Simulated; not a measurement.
# La on Ni(100): change of the work function, part 3 of 5

How does one ordered layer of La (hollow site) change the work function of Ni(100), and what dipole does each adsorbate carry?

Plane-wave DFT, PBE, built-in PAW.

So far, work function, upper face (eV): step 2 (the clean slab) 4.88.

## (3) The covered slab (continued)

ELF in the ca plane at fractional y = 0.250, with atoms of Ni and La within 0.2 Å of it. It is the smooth field of the valence electrons, not physical close to the nuclei.

Ten even steps from '0' (0.00) to '9' (0.84), each cell a mean:
```
11222223322332222333333211110011110000000000
11123322222322332233333210000011100000000000
11135742222223564223333321100010000000000000
11135642222223564223333321100010000000000000
11123322222322332233333210000011100000000000
11222223322332222333333211110011110000000000
12222223322333222333333356642111111000000000
11122222322332222233333789985211111100000000
11124532222222453223225864797311111100000000
01135752222223674223226820498411111100000000
11124532222222453223225864797311111100000000
11122222322332222233333799985211111100000000
12232223322333223333333356642111111000000000
```
Columns run along c (16.0 Å, from fractional 0.28 to 0.89 of the cell), rows up along a (5.0 Å). Atoms in or near the plane, at fractional coordinates: Ni at (0.34, 0.25), Ni at (0.48, 0.25), Ni at (0.34, 0.75), Ni at (0.48, 0.75), La at (0.62, 0.25).

Valence density in the ca plane at fractional y = 0.250, with atoms of Ni and La within 0.2 Å of it. It is the smooth field of the valence electrons, not physical close to the nuclei.

Ten steps, logarithmic in the rise over the least value, from '0' (0 e/Å³) to '9' (45 e/Å³), each cell a mean:
```
00001111111111111111100000000000000000000000
00024531100012453100000000000000000000000000
00148973100015896200000000000000000000000000
00147973100014896200000000000000000000000000
00024541100012553100000000000000000000000000
00001111111111111111100000000000000000000000
00001111111101111111110111100000000000000000
00012321100011232111111222210000000000000000
00036852100013675210011333321000000000000000
00148973100014897210002333321000000000000000
00036752100013675210011333321000000000000000
00012321100011232111111223210000000000000000
00001111111101111111110111100000000000000000
```
Columns run along c (16.0 Å, from fractional 0.28 to 0.89 of the cell), rows up along a (5.0 Å). Atoms in or near the plane, at fractional coordinates: Ni at (0.34, 0.25), Ni at (0.48, 0.25), Ni at (0.34, 0.75), Ni at (0.48, 0.75), La at (0.62, 0.25).

The relaxation took 9 steps and lowered the energy by 2.1 eV; the largest force on the free atoms ends at 0.0058 eV/Å.

By hand: a sheet of dipoles makes a step −p/(ε₀A) in the electron's potential. With e/ε₀ = 180.95 V·Å, p = 0.3589 e·Å and A = 24.78 Å², that is −180.95 × (0.3589) / 24.78 = -2.621 eV, and the two vacuum levels of the run differ by -2.621 eV.

The covered face has 2.28 eV, -2.61 eV against the clean one; the bare back face has moved by +0.02 eV, a measure of how thin the slab is.

## (4) Work function against coverage

This step: plane-wave DFT, PBE, built-in PAW; work function against coverage.

The runs are now put side by side.

Numbers from this step:

* work function of the clean face: 4.883 eV
* largest change of the work function: -2.605 eV

Table of work function of the covered face by coverage:

```tsv
coverage (adsorbates/nm²)	work function of the covered face (eV)
0.00	4.88
4.04	2.28
```

The dipole per adsorbate comes from the change of the cell's dipole. Coverage, by row:

```tsv
coverage (1/nm²)	coverage (ML)	work function (eV)	change (eV)	dipole per adsorbate, positive end outwards (debye)	mean height of the added atoms over the highest substrate atom (Å)
4.035	0.25	2.278	-2.605	1.724	1.92
```

## (5) The slab at 0.25 ML, atoms frozen

This step: plane-wave DFT, PBE, built-in PAW.

To see where the charge goes, the covered slab, the bare substrate and the adsorbate layer are each run at the same frozen positions and on the same grid.

input.yaml reads:

```yaml
crystal:
  lattice:
    - [4.9780317396, 0.0, 0.0]
    - [0.0, 4.9780317396, 0.0]
    - [0.0, 0.0, 26.2325396705]
  atoms:
    - { symbol: Ni, position: [0.25, 0.25, 0.3430853479], spin: 0.7 }
    - { symbol: Ni, position: [0.0, 0.0, 0.4101775938], spin: 0.7 }
    - { symbol: Ni, position: [0.25, 0.25, 0.479159335], spin: 0.7 }
    - { symbol: Ni, position: [-0.0047779498, -0.0047779498, 0.5442668382], spin: 0.7 }
    - { symbol: Ni, position: [0.25, 0.75, 0.3430853479], spin: 0.7 }
    - { symbol: Ni, position: [0.0, 0.5, 0.4101775938], spin: 0.7 }
    - { symbol: Ni, position: [0.25, 0.75, 0.4778642529], spin: 0.7 }
    - { symbol: Ni, position: [-0.0047779498, 0.5047779498, 0.5442668382], spin: 0.7 }
    - { symbol: Ni, position: [0.75, 0.25, 0.3430853479], spin: 0.7 }
    - { symbol: Ni, position: [0.5, 0.0, 0.4101775938], spin: 0.7 }
    - { symbol: Ni, position: [0.75, 0.25, 0.4778642529], spin: 0.7 }
    - { symbol: Ni, position: [0.5047779498, -0.0047779498, 0.5442668382], spin: 0.7 }
    - { symbol: Ni, position: [0.75, 0.75, 0.3430853479], spin: 0.7 }
    - { symbol: Ni, position: [0.5, 0.5, 0.4101775938], spin: 0.7 }
    - { symbol: Ni, position: [0.75, 0.75, 0.4759153272], spin: 0.7 }
    - { symbol: Ni, position: [0.5047779498, 0.5047779498, 0.5442668382], spin: 0.7 }
    - { symbol: La, position: [0.25, 0.25, 0.6174453577] }
magnetization:
  spin_polarized: true
kpoints:
  mp_grid: { grid: [6, 6, 1] }
hamiltonian:
  xc: pbe
scf:
  occupations: { method: fermi_dirac, width: 0.1 }
  convergence: { dr2_threshold: 1.0e-08 }
efield:
  axis: 3
  dipole_correction: true
  ramp_position: 0.97
  ramp_width: 0.06
output:
  write_potential: true
  write_density: true
  volumetric_format: npy
```

Started as:

```
$ dft run input.yaml --threads 4 --pin off --max-ram 12288MiB --backend cpu --events-out ev --progress --plain --runs-dir out
```

Numbers of over 12 decimals in the logs are rounded to 6 here.

The program printed:

```text
[...]
Crystal: 17 atoms, lattice volume = 650.063 Å³
Basis set: ecut = 420 eV, 12763 PW (Γ)
Bands: 187, of which v1, the nominal top of the filled ones, is band 150 counted from 1 (149 counted from 0)
Symmetry: 8 space group operations
k-points: 10 of 36
[...]
Starting moments: Σ|m| = 11.2 μB on 16 of 17 sites
[...]
SCF iter   1: F=—  HF=-99665.861766 eV  |F-HF|=—  |Δ(HF+E_count)|=         —  Δρ=3.07e-2 (↑1.94e-2 ↓3.07e-2)  dr2=2.48e1  dr2_m=2.80e0  M=11.980 μB ∫|m|=12.743 μB  β_m=1.00  ethr=3.10e-3  p=-0.000 e·Å  D=-6.65e-7 V/Å  ΔV_dip=0.00 eV  dr2_dipole=8.46e-2  V_vac-E_F(+/−)=7.17/7.17 eV  ⟨swp⟩=9.3  Hψ=18804  notcnv=0  defer=196
[...]
SCF iter  18: F=-99681.059681 eV  HF=-99681.059681 eV  |F-HF|=4.82e-9  |Δ(HF+E_count)|=   7.74e-9  Δρ=7.35e-7 (↑3.16e-7 ↓7.35e-7)  dr2=5.43e-9  dr2_m=3.84e-10  M=8.695 μB ∫|m|=10.288 μB  ethr=2.75e-12  p=0.359 e·Å  D=9.98e-2 V/Å  ΔV_dip=-2.62 eV  dr2_dipole=4.26e-11  V_vac-E_F(+/−)=2.28/4.90 eV  ⟨swp⟩=13.2  Hψ=15566  notcnv=0
SCF 1 converged in 18 iterations: F = -99681.059681 eV  dr2 = 5.43e-9
[...]
SCF converged after 18 iterations
Magnetization: 8.6945 μB (153.8473 up, 145.1527 down)
Absolute magnetization: 10.2980 μB (∫|ρ↑−ρ↓|, with the PAW one-centre terms)
[...]
Per-site moments (μB) at R_I (Å): [(0.750886, 1.026719), (0.685084, 1.016408), (0.619208, 1.021650), (0.310124, 1.007097), (0.770205, 1.026719), (0.685084, 1.016408), (0.595685, 1.021550), (0.310124, 1.007097), (0.770205, 1.026719), (0.685084, 1.016408), (0.595685, 1.021550), (0.310124, 1.007097), (0.753001, 1.026719), (0.685084, 1.016408), (0.571355, 1.016408), (0.310124, 1.007097), (-0.053308, 1.083723)]
Free energy (F): -99681.059681 eV
[...]
Internal energy: -99680.161611 eV  (E = F + TS)
E sigma→0 (E₀):  -99680.610646 eV
Entropy (-TS):   -0.898070 eV (-52.828 meV/atom)
Fermi energy:    3.160938 eV
Dipole field:    D = 0.099841 V/Å  (p = 0.358677 e·Å, saw-weighted, corrected)
Work function:   Φ+ = 2.2796 eV   Φ− = 4.8987 eV
[...]
--- Band table (eV; the first three rows and the last of 20) ---
  k-point 0 ↑: bands = [... 146 lower, 2.6479, 2.7358, 2.7611, 2.8065, 2.9717, 3.1573, 3.1628, 3.2913, ... 33 higher]
  k-point 1 ↑: bands = [... 146 lower, 2.6257, 2.6487, 2.6755, 2.7417, 2.8347, 2.9780, 2.9902, 3.0290, ... 33 higher]
  k-point 2 ↑: bands = [... 146 lower, 2.5668, 2.5966, 2.6027, 2.6507, 2.6793, 2.7191, 2.7424, 3.2362, ... 33 higher]
  k-point 9 ↓: bands = [... 146 lower, 2.8844, 2.8960, 3.2371, 3.3484, 3.3484, 3.3781, 3.3952, 3.4558, ... 33 higher]
```

Run time: 3.6 min. Hardware: 4 threads of Intel Xeon Platinum 8259CL at 2.50GHz (Skylake/Cascade Lake), shared host; peak memory 4 GiB.

This step gave:

* total moment: 8.695 μB
* work function, upper face: 2.280 eV
* dipole along the normal: 0.3587 e·Å
* step between the vacuum levels: -2.619 eV

The work function of the upper face is 2.28 eV.

## (6) The substrate of the 0.25 ML cell alone

System of this step: La/Ni(100), substrate alone, atoms held. The cell holds 16 atoms: 16 Ni. Its edges and angles: a = 4.978 Å, b = 4.978 Å, c = 26.233 Å, α = 90.0°, β = 90.0°, γ = 90.0°. Vacuum lies along c.

The second part, atoms unmoved.

input.yaml, the sections that differ from step 5:

```yaml
crystal:
  lattice:
    - [4.9780317396, 0.0, 0.0]
    - [0.0, 4.9780317396, 0.0]
    - [0.0, 0.0, 26.2325396705]
  atoms:
    - { symbol: Ni, position: [0.25, 0.25, 0.3430853479], spin: 0.75 }
    - { symbol: Ni, position: [0.0, 0.0, 0.4101775938], spin: 0.69 }
    - { symbol: Ni, position: [0.25, 0.25, 0.479159335], spin: 0.62 }
    - { symbol: Ni, position: [-0.0047779498, -0.0047779498, 0.5442668382], spin: 0.31 }
    - { symbol: Ni, position: [0.25, 0.75, 0.3430853479], spin: 0.77 }
    - { symbol: Ni, position: [0.0, 0.5, 0.4101775938], spin: 0.69 }
    - { symbol: Ni, position: [0.25, 0.75, 0.4778642529], spin: 0.6 }
    - { symbol: Ni, position: [-0.0047779498, 0.5047779498, 0.5442668382], spin: 0.31 }
    - { symbol: Ni, position: [0.75, 0.25, 0.3430853479], spin: 0.77 }
    - { symbol: Ni, position: [0.5, 0.0, 0.4101775938], spin: 0.69 }
    - { symbol: Ni, position: [0.75, 0.25, 0.4778642529], spin: 0.6 }
    - { symbol: Ni, position: [0.5047779498, -0.0047779498, 0.5442668382], spin: 0.31 }
    - { symbol: Ni, position: [0.75, 0.75, 0.3430853479], spin: 0.75 }
    - { symbol: Ni, position: [0.5, 0.5, 0.4101775938], spin: 0.69 }
    - { symbol: Ni, position: [0.75, 0.75, 0.4759153272], spin: 0.57 }
    - { symbol: Ni, position: [0.5047779498, 0.5047779498, 0.5442668382], spin: 0.31 }
# magnetization, kpoints, hamiltonian, scf, efield, output: as in step 5
```

The program printed:

```text
[...]
Crystal: 16 atoms, lattice volume = 650.063 Å³
Basis set: ecut = 420 eV, 12763 PW (Γ)
Bands: 179, of which v1, the nominal top of the filled ones, is band 144 counted from 1 (143 counted from 0)
Symmetry: 8 space group operations
k-points: 10 of 36
[...]
Starting moments: Σ|m| = 9.43 μB on 16 of 16 sites
[...]
SCF iter   1: F=—  HF=-93413.927073 eV  |F-HF|=—  |Δ(HF+E_count)|=         —  Δρ=3.72e-2 (↑3.11e-2 ↓3.72e-2)  dr2=1.51e1  dr2_m=6.06e0  M=13.477 μB ∫|m|=14.062 μB  β_m=0.70  ethr=3.10e-3  p=-0.000 e·Å  D=-6.67e-7 V/Å  ΔV_dip=0.00 eV  dr2_dipole=5.21e-3  V_vac-E_F(+/−)=7.06/7.06 eV  ⟨swp⟩=11.7  Hψ=18233  notcnv=0  defer=158
[...]
SCF iter  17: F=-93428.956305 eV  HF=-93428.956306 eV  |F-HF|=2.24e-9  |Δ(HF+E_count)|=  6.55e-10  Δρ=4.25e-7 (↑1.51e-7 ↓4.25e-7)  dr2=2.13e-9  dr2_m=1.52e-10  M=11.007 μB ∫|m|=12.497 μB  ethr=1.63e-12  p=0.000 e·Å  D=3.84e-5 V/Å  ΔV_dip=-0.00 eV  dr2_dipole=7.49e-11  V_vac-E_F(+/−)=4.88/4.88 eV  ⟨swp⟩=15.8  Hψ=16978  notcnv=0
SCF 1 converged in 17 iterations: F = -93428.956305 eV  dr2 = 2.13e-9
[...]
SCF converged after 17 iterations
Magnetization: 11.0067 μB (149.5034 up, 138.4966 down)
Absolute magnetization: 12.5079 μB (∫|ρ↑−ρ↓|, with the PAW one-centre terms)
[...]
Per-site moments (μB) at R_I (Å): [(0.760217, 1.026719), (0.695120, 1.016408), (0.693594, 1.021650), (0.762329, 1.007097), (0.762607, 1.026719), (0.695120, 1.016408), (0.693890, 1.021550), (0.762329, 1.007097), (0.762607, 1.026719), (0.695120, 1.016408), (0.693890, 1.021550), (0.762329, 1.007097), (0.763933, 1.026719), (0.695120, 1.016408), (0.695849, 1.016408), (0.762329, 1.007097)]
Free energy (F): -93428.956305 eV
[...]
Internal energy: -93427.986191 eV  (E = F + TS)
E sigma→0 (E₀):  -93428.471248 eV
Entropy (-TS):   -0.970115 eV (-60.632 meV/atom)
Fermi energy:    1.348858 eV
Dipole field:    D = 0.000045 V/Å  (p = 0.000161 e·Å, saw-weighted, corrected)
Work function:   Φ+ = 4.8839 eV   Φ− = 4.8851 eV
[...]
--- Band table (eV; the first three rows and the last of 20) ---
  k-point 0 ↑: bands = [... 140 lower, 0.7751, 0.7922, 0.7922, 0.8889, 0.8985, 1.1479, 1.1557, 1.4246, ... 31 higher]
  k-point 1 ↑: bands = [... 140 lower, 0.7386, 0.7406, 0.7735, 0.7819, 0.8122, 0.8152, 1.0102, 1.0157, ... 31 higher]
  k-point 2 ↑: bands = [... 140 lower, 0.6686, 0.6724, 0.7260, 0.7290, 0.7298, 0.7632, 0.8109, 0.8304, ... 31 higher]
  k-point 9 ↓: bands = [... 140 lower, 1.1563, 1.1656, 1.1656, 1.1850, 1.6189, 1.6308, 1.6308, 1.6431, ... 31 higher]
```

The job ended after 2.9 min (4 threads; peak memory 3.8 GiB).

Numbers from this step:

```yaml
energy_at_zero_smearing: -93428.4712 eV
total_moment: 11.01 μB
work_function_upper_face: 4.884 eV
dipole_along_the_normal: 1.61e-4 e·Å
```

Site moment by atom:

```tsv
atom	site moment (μB)
Ni1	0.760
Ni2	0.695
Ni3	0.694
Ni4	0.762
Ni5	0.763
Ni6	0.695
Ni7	0.694
Ni8	0.762
Ni9	0.763
Ni10	0.695
Ni11	0.694
Ni12	0.762
Ni13	0.764
Ni14	0.695
Ni15	0.696
Ni16	0.762
```

The work function of the upper face is 4.88 eV.

## (7) The adsorbate layer of the 0.25 ML cell alone

System of this step: La/Ni(100), adsorbate layer alone, atoms held. The cell holds 1 atom: 1 La. Its edges and angles: a = 4.978 Å, b = 4.978 Å, c = 26.233 Å, α = 90.0°, β = 90.0°, γ = 90.0°. Vacuum lies along c.

The third part; a free layer of atoms may carry a moment, so spin is on.

input.yaml, the sections that differ from step 6:

```yaml
crystal:
  lattice:
    - [4.9780317396, 0.0, 0.0]
    - [0.0, 4.9780317396, 0.0]
    - [0.0, 0.0, 26.2325396705]
  atoms:
    - { symbol: La, position: [0.25, 0.25, 0.6174453577], spin: 1.0 }
# magnetization, kpoints, hamiltonian, scf, efield, output: as in step 6
```

The program printed:

```text
[...]
Crystal: 1 atoms, lattice volume = 650.063 Å³
Basis set: ecut = 420 eV, 12763 PW (Γ)
Bands: 10, of which v1, the nominal top of the filled ones, is band 6 counted from 1 (5 counted from 0)
Symmetry: 8 space group operations
k-points: 10 of 36
[...]
Starting moments: Σ|m| = 1 μB on 1 of 1 site
[...]
SCF iter   1: F=—  HF=-6247.331574 eV  |F-HF|=—  |Δ(HF+E_count)|=         —  Δρ=2.10e-2 (↑2.10e-2 ↓3.70e-3)  dr2=5.14e0  dr2_m=4.66e-1  M=1.263 μB ∫|m|=1.263 μB  β_m=1.00  ethr=3.10e-3  p=0.000 e·Å  D=1.12e-9 V/Å  ΔV_dip=-0.00 eV  dr2_dipole=2.28e-10  V_vac-E_F(+/−)=3.89/3.89 eV  ⟨swp⟩=6.9  Hψ=4590  notcnv=0
[...]
automatic band count: the SCF goes on with 14 bands, as 10 were too few: the levels above may hold too much charge
[...]
SCF iter   2: F=—  HF=-6246.943152 eV  |F-HF|=—  |Δ(HF+E_count)|=   3.88e-1  Δρ=8.36e-3 (↑4.23e-3 ↓8.36e-3)  dr2=1.59e0  dr2_m=3.07e-2  M=1.151 μB ∫|m|=1.153 μB  β_m=0.32  ethr=3.10e-3  p=0.000 e·Å  D=4.01e-5 V/Å  ΔV_dip=-0.00 eV  dr2_dipole=2.00e-6  V_vac-E_F(+/−)=3.54/3.54 eV  ⟨swp⟩=2.2  Hψ=873  notcnv=0  defer=3
[...]
SCF iter  18: F=-6247.031285 eV  HF=-6247.031285 eV  |F-HF|=2.70e-10  |Δ(HF+E_count)|=   9.23e-9  Δρ=3.00e-7 (↑3.00e-7 ↓1.32e-7)  dr2=1.29e-9  dr2_m=1.20e-10  M=1.411 μB ∫|m|=1.411 μB  ethr=1.40e-11  p=0.000 e·Å  D=5.33e-6 V/Å  ΔV_dip=-0.00 eV  dr2_dipole=5.65e-11  V_vac-E_F(+/−)=2.89/2.89 eV  ⟨swp⟩=4.1  Hψ=977  notcnv=0
SCF 1 converged in 18 iterations: F = -6247.031285 eV  dr2 = 1.29e-9
[...]
SCF converged after 18 iterations
Magnetization: 1.4108 μB (6.2054 up, 4.7946 down)
Absolute magnetization: 1.4108 μB (∫|ρ↑−ρ↓|, with the PAW one-centre terms)
[...]
Per-site moments (μB) at R_I (Å): [(1.056928, 2.053438092585)]
Free energy (F): -6247.031285 eV
[...]
Internal energy: -6246.775328 eV  (E = F + TS)
E sigma→0 (E₀):  -6246.903307 eV
Entropy (-TS):   -0.255958 eV (-255.958 meV/atom)
Fermi energy:    -1.957106 eV
Dipole field:    D = 0.000011 V/Å  (p = 0.000039 e·Å, saw-weighted, corrected)
Work function:   Φ+ = 2.8900 eV   Φ− = 2.8902 eV
[...]
--- Band table (eV; the first three rows and the last of 20) ---
  k-point 0 ↑: bands = [... 2 lower, -20.2125, -20.2125, -3.8072, -2.3879, -1.8223, -1.6581, -1.6324, -1.5791, ... 12 higher]
  k-point 1 ↑: bands = [... 2 lower, -20.2223, -20.2118, -3.5982, -2.2778, -1.7691, -1.7673, -1.6345, -1.5783, ... 12 higher]
  k-point 2 ↑: bands = [... 2 lower, -20.2419, -20.2104, -3.1163, -2.0486, -1.9659, -1.6678, -1.6312, -1.5766, ... 12 higher]
  k-point 9 ↓: bands = [... 2 lower, -19.8217, -19.8217, -1.9121, -1.3652, -1.3652, -1.3511, -1.3450, -1.3045, ... 12 higher]
```

Wall time 22 s (4 threads); peak memory 1.1 GiB; 78 s of CPU time.

This step gave:

```yaml
energy_at_zero_smearing: -6246.9033 eV
total_moment: 1.411 μB
site_moments: 1.057 μB
work_function_upper_face: 2.890 eV
dipole_along_the_normal: 3.93e-5 e·Å
```

Site moment by atom:

```tsv
atom	site moment (μB)
La1	1.06
```

The free layer carries a moment of 1.4 μB a cell.

## (8) Where the charge went at 0.25 ML

This step: plane-wave DFT, PBE, built-in PAW; density difference on adsorption.

The densities of the parts are taken from that of the whole and averaged over planes; the first moment of what is left gives the step in the potential.

This step gave:

```yaml
largest_charge_moved: 0.01278 e/Å²
potential_step_from_the_moved_charge: -2.618 eV
```

The electron density difference oscillates, so the rows of the table below give means over windows of 1 Å about each position, cut where the curve ends. Its maxima inside the range that stand out by 2 % of the span (Å: e/Å³): 9.0: 8.4e-4, 10.8: 5.9e-4, 12.2: 0.00131, 12.8: 0.00107, 14.1: -0.00199, 15.2: 0.0269. Its minima: 10.5: -5.6e-4, 11.1: -5.9e-4, 12.5: -9.1e-4, 13.6: -0.00607, 14.4: -0.00414, 16.6: -0.00869.

Planar mean, whole system less its parts. The electron density difference by z; means over each step:

z (Å), electron density difference (e/Å³) and a bar from the least value:
```
        5     0.0000 #######
        6     0.0000 #######
        7     0.0000 #######
        8     0.0000 #######
        9     0.0000 #######
       10    -0.0001 #######
       11    -0.0001 #######
       12     0.0002 ########
       13    -0.0017 #####
       14    -0.0040 ##
       15     0.0165 ##############################
       16    -0.0021 ####
       17    -0.0053 
       18    -0.0026 ####
       19    -0.0006 ######
       20     0.0000 #######
       21     0.0000 #######
       22     0.0000 #######
       23     0.0000 #######
```

Planar mean, whole system less its parts. Electrons moved below z against z:

```tsv
z (Å)	electrons moved below z (e/Å²)
5	4.9e-7
6	3.9e-6
7	2.4e-5
8	6.2e-5
9	5.8e-5
10	-3.6e-5
11	-9.5e-5
12	-2.3e-4
13	1.5e-5
14	-0.00457
15	0.00135
16	0.0117
17	0.00458
18	0.00147
19	9.7e-5
20	-4.2e-5
21	-1.9e-5
22	-5.2e-6
23	-1.2e-6
```

(Part 3 of 5 ends here.)

[Logs are printed without paths, hosts, clocks, repeated set-up lines and the standing remarks that a program may print on its own settings, such as how far it seeks lower states.]

[Hosts, paths, dates, database ids (printed as entryN), source tags and the programs' standing remarks are cut or masked in the printed files.]

[Maps of the electrostatic potential energy from the program leave out the sawtooth potential of an applied field or a dipole correction, so their vacuum need not be flat; planar profiles and work functions include it.]
